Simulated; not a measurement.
# From PBE to G0W0: PtSe2/PtSe2 (1T bilayer), part 2 of 2

How far does one-shot GW move the PBE gap of PtSe2/PtSe2 (1T bilayer)?

PBE, then G0W0 on it, plane waves, PAW. Known limits of the many-body steps: finite bands, screening cutoff and k mesh; no spin-orbit coupling in G0W0; no spin polarisation.

So far. Step 2 (Bands along the symmetry lines): Over mesh and path the gap is 0.441 eV, from k = (0.067, 0.067, 0.000) to k = (0.250, 0.000, 0.000). The least direct gap found is 1.077 eV, at k = (0.200, 0.000, 0.000). On the 6×6×1 mesh alone the same run gives 0.860 eV, so that mesh misses an edge of PBE: 0.860 − 0.441 = +0.419 eV. The program's warnings for this run: xc potential rough in thin density.

**4. Spin-orbit coupling in PBE**

This run has two-component orbitals with spin-orbit coupling.

This step: DFT, PBE with spin-orbit coupling, plane waves, PAW.

Contents of input.yaml:

```yaml
crystal:
  lattice:
    - [3.7215305215, 0.0, 0.0]
    - [-1.8607652608, 3.2229399726, 0.0]
    - [0.0, 0.0, 39.0]
  atoms:
    - { symbol: Pt, position: [0.0, 0.0, 0.4328472593] }
    - { symbol: Se, position: [0.3333333333, 0.6666666667, 0.4662618763] }
    - { symbol: Se, position: [0.6666666667, 0.3333333333, 0.3989629108] }
    - { symbol: Pt, position: [0.3333333333, 0.6666666667, 0.5671668297] }
    - { symbol: Se, position: [0.0, 0.0, 0.6010370892] }
    - { symbol: Se, position: [0.6666666667, 0.3333333333, 0.5335458039] }
  periodic: [true, true, false]
kpoints:
  mp_grid: { grid: [6, 6, 1] }
  band_path:
    path:
      - [0.0, 0.0, 0.0]
      - [0.5, 0.0, 0.0]
      - [0.3333333333, 0.3333333333, 0.0]
      - [0.0666666667, 0.0666666667, 0.0]
      - [0.25, 0.0, 0.0]
      - [0.2, 0.0, 0.0]
    npoints: 1
hamiltonian:
  xc: pbe
scf:
  occupations: { method: fermi_dirac, width: 0.02 }
  n_extra_bands: 12
magnetization:
  noncollinear: true
  spin_orbit: true
output:
  eigenvalues: true
```

Launch:

```bash
$ dft run input.yaml --threads 8 --pin off --max-ram 17510MiB --backend cpu --events-out ev --progress --plain --runs-dir out
```

Numbers of over 12 decimals in the logs are rounded to 6 here.

Log:

```text
[...]
non-collinear run that drives no moment, with spin-orbit: no starting moment large enough to seed its density (crystal.atoms[].spin), no starting occupations that ask for one, no magnetisation constraint and no magnetic field, so the semilocal B_xc is pinned to zero
Crystal: 6 atoms, lattice volume = 467.777 Å³
Basis set: ecut = 420 eV, 9215 PW (Γ)
Bands: 112, of which v1, the nominal top of the filled ones, is band 100 counted from 1 (99 counted from 0)
Symmetry: 6 space group operations + 6 with time reversal
[...]
k-points: 7 of 36 (time reversal used)
Projection manifold: j_resolved (fully-relativistic pseudo-atomic orbitals)
[...]
SCF iter   1: F=—  HF=-46996.119788 eV  |F-HF|=—  |Δ(HF+E_count)|=         —  Δρ=4.27e-2  dr2=9.11e0  dr2_m=0.00e0 (ungated)  ethr=3.10e-3  |M|=0.00e0 ∫|m|=0.00e0 μB  |m|>n=0.0e0 m-floor=0.0e0 τ_xc=0.0e0  β_m=0.30  ⟨swp⟩=15.1  Hψ=5166  notcnv=0
[...]
spin=Noncollinear: Resta preconditioning applied to the charge; magnetization (m_x, m_y, m_z) channels mix plain (no charge-response kernel on spin).
SCF iter   2: F=—  HF=-46994.589799 eV  |F-HF|=—  |Δ(HF+E_count)|=    1.53e0  Δρ=1.65e-2  dr2=4.89e-1  dr2_m=0.00e0 (ungated)  ethr=3.10e-3  |M|=0.00e0 ∫|m|=0.00e0 μB  |m|>n=0.0e0 m-floor=0.0e0 τ_xc=0.0e0  β_m=0.31  ⟨swp⟩=3.1  Hψ=1553  notcnv=0  defer=28
[...]
SCF iter  13: F=-46994.513052 eV  HF=-46994.513052 eV  |F-HF|=2.88e-8  |Δ(HF+E_count)|=   9.39e-8  Δρ=1.49e-6  dr2=5.43e-8  dr2_m=0.00e0 (ungated)  ethr=1.00e-10  |M|=0.00e0 ∫|m|=0.00e0 μB  |m|>n=0.0e0 m-floor=0.0e0 τ_xc=0.0e0  ⟨swp⟩=3.0  Hψ=2179  notcnv=0
SCF 1 converged in 13 iterations: F = -46994.513052 eV  dr2 = 5.43e-8
[...]
SCF converged after 13 iterations
Magnetization: |M| = 0.0000 μB,  M = (+0.0000, +0.0000, +0.0000) μB
Absolute magnetization: 0.0000 μB (∫|m|)
  site 0: m = (+0.0000, +0.0000, +0.0000) μB, |m| = 0.0000 μB  (R = 1.04 Å)
  site 1: m = (+0.0000, +0.0000, +0.0000) μB, |m| = 0.0000 μB  (R = 1.04 Å)
  site 2: m = (+0.0000, +0.0000, +0.0000) μB, |m| = 0.0000 μB  (R = 1.04 Å)
  site 3: m = (+0.0000, +0.0000, +0.0000) μB, |m| = 0.0000 μB  (R = 1.04 Å)
  site 4: m = (+0.0000, +0.0000, +0.0000) μB, |m| = 0.0000 μB  (R = 1.04 Å)
  site 5: m = (+0.0000, +0.0000, +0.0000) μB, |m| = 0.0000 μB  (R = 1.04 Å)
Free energy (F): -46994.513052 eV
[...]
Internal energy: -46994.513052 eV  (E = F + TS)
E sigma→0 (E₀):  -46994.513052 eV
Fermi energy:    -4.691514 eV
[...]
--- Band table (eV; the first three rows and the last of 7) ---
  k-point 0: bands = [... 96 lower, -5.4469, -5.4469, -5.2144, -5.2144, -2.9585, -2.9585, -2.9103, -2.9103, ... 8 higher]
  k-point 1: bands = [... 96 lower, -5.6343, -5.6214, -5.1196, -5.1024, -4.0630, -4.0228, -3.7465, -3.7154, ... 8 higher]
  k-point 2: bands = [... 96 lower, -6.3304, -6.2943, -5.9608, -5.9468, -4.1507, -4.1413, -3.4342, -3.4106, ... 8 higher]
  k-point 6: bands = [... 96 lower, -6.6051, -6.4724, -6.4489, -6.4301, -4.3077, -4.2571, -4.0097, -3.9818, ... 8 higher]
```

Run time: 36 s. Hardware: 8 threads of Arm Neoverse V2, shared host; peak memory 4.9 GiB; 4.6 min of CPU time.

Numbers from this step:

```yaml
gap: 0.3937 eV
valence_top_at: k = (0.067, 0.067, 0.000)
conduction_bottom_at: k = (0.250, 0.000, 0.000)
least_direct_gap: 0.9908 eV
cell_height: 39.00 Å
thickness_between_outer_atoms: 7.881 Å
ionisation_potential_top_face: 4.832 eV
electron_affinity_top_face: 4.438 eV
```

Over mesh and listed points the gap is 0.394 eV, from k = (0.067, 0.067, 0.000) to k = (0.250, 0.000, 0.000). The least direct gap found is 0.991 eV, at k = (0.200, 0.000, 0.000). On the 6×6×1 mesh alone the same run gives 0.795 eV, so that mesh misses an edge of PBE+SOC: 0.795 − 0.394 = +0.401 eV. PBE+SOC against PBE: 0.394 − 0.441 = −0.047 eV, with the same mesh, set of files (read in its fully relativistic form for the spin-orbit run) and cutoff, and both edges at the same k points. The spin-orbit run sees mesh and listed points alone, so its gap is an upper bound: the coupling can move an edge off these points, the more so as this crystal has no centre of inversion, and the change over the zone, its sign included where it is small, is not known.

**5. Side by side**

Each gap is the least one over the points named; times are wall times on shared hosts, not benchmarks. A G0W0 time includes the run's own self-consistent start. Runs with listed points see these and the mesh alone, so an edge that moves elsewhere is missed. Rows marked * are further runs, not shown as steps, whose inputs differ from the G0W0 step on the same start in the columns given; solver thresholds can differ too.

```csv
level,mesh,"files, cutoff","bands summed, screening",points,gap (eV),valence top,conduction bottom,least direct gap (eV),time
PBE,6×6×1,"soft_2 PAW, 420 eV",-,mesh and path,0.441,"(0.067, 0.067, 0.000)","(0.250, 0.000, 0.000)",1.077,7.3 s
PBE+SOC,6×6×1,"soft_2 PAW, 420 eV",-,mesh and listed points,0.394,"(0.067, 0.067, 0.000)","(0.250, 0.000, 0.000)",0.991,36 s
G0W0@PBE*,6×6×1,"soft_2 PAW, 420 eV","328, 41 eV",6 of 7 irreducible mesh points,1.353,"(0.000, 0.167, 0.000)","(0.333, 0.333, 0.000)",1.564,1.7 min
G0W0@PBE,6×6×1,"soft_2 PAW, 420 eV","739, 75 eV",6 of 7 irreducible mesh points,1.414,"(0.000, 0.167, 0.000)","(0.333, 0.333, 0.000)",1.615,11 min
```

**6. Summary of results**

```yaml
pbe_gap_over_mesh_and_path: 0.441 eV, from k = (0.067, 0.067, 0.000) to k = (0.250, 0.000, 0.000)
g0w0_pbe_gap_over_6_of_7_irreducible_mesh_points: 1.414 eV, from k = (0.000, 0.167, 0.000) to k = (0.333, 0.333, 0.000)
pbe_soc_gap_over_mesh_and_listed_points: 0.394 eV
gw_settings: 6×6×1 mesh, 689 empty bands, screening to 75 eV
known_limits: finite bands, screening cutoff and k mesh; no spin-orbit coupling in G0W0; no spin polarisation
```

Over 6 of 7 irreducible mesh points the G0W0 gap is 1.414 eV, from k = (0.000, 0.167, 0.000) to k = (0.333, 0.333, 0.000). The PBE gap of this run on the mesh is 0.860 eV. The two states that bound the G0W0 gap lie that far apart at the start, so the correction of the gap is 1.414 − 0.860 = +0.554 eV. The valence state moves by −5.306 − (−5.162) = −0.144 eV and the conduction state by −3.892 − (−4.302) = +0.410 eV, on the run's own scale; with 328 bands the edge states move by +0.168 and +0.660 eV, so the split between the edges depends on the bands and cutoff. Over mesh and path, PBE puts the valence top at k = (0.067, 0.067, 0.000) and conduction bottom at k = (0.250, 0.000, 0.000), where no G0W0 correction was computed. The G0W0 gap over the whole zone is therefore not known from this run; at its settings it can only be equal to or under the 1.414 eV found, and no correction is carried over from another point. For the start itself the gap is 0.441 eV over mesh and path and 0.860 eV on the mesh of the G0W0 run. From 328 bands and 41 eV to 739 bands and 75 eV the gap moves by 1.414 − 1.353 = +0.061 eV; bands and screening cutoff rise together, so their parts are not told apart. Two runs can't test a law of convergence, so the limit is not known. PBE+SOC against PBE: 0.394 − 0.441 = −0.047 eV, with the same mesh, set of files (read in its fully relativistic form for the spin-orbit run) and cutoff, and both edges at the same k points. The spin-orbit run sees mesh and listed points alone, so its gap is an upper bound: the coupling can move an edge off these points, the more so as this crystal has no centre of inversion, and the change over the zone, its sign included where it is small, is not known. What spin-orbit coupling does to the G0W0 levels was not computed, so no sum with the G0W0 gap is formed. The G0W0 runs are scalar-relativistic. The runs have no spin polarisation, and the cell holds Pt; whether a magnetic state lies lower is not shown here. Where d states form a band edge, one-shot GW is known to depend on its start; the orbital character of the edges was not analysed here. No pair of G0W0 runs that differ in the mesh alone is shown (6×6×1 is a supercell whose nearest images lie 22 Å apart), so the error from the mesh is not known here. G0W0 is shown with one set of atomic data (soft_2 PAW), so the error from the files is not known here.

[Paths, hosts, dates, memory and timing lines, banners, echoed tables and standing remarks are left out of the program output.]

[Logs are printed without paths, hosts, clocks, repeated set-up lines and the standing remarks that a program may print on its own settings, such as how far it seeks lower states.]

[Runs of the session that timed out or met a known fault of the program may be left out.]

[Cells called generated may have been cut or substituted from an entry of the Crystallography Open Database or the Materials Project.]

[Hosts, paths, dates, database ids (printed as entryN), source tags and the programs' standing remarks are cut or masked in the printed files.]
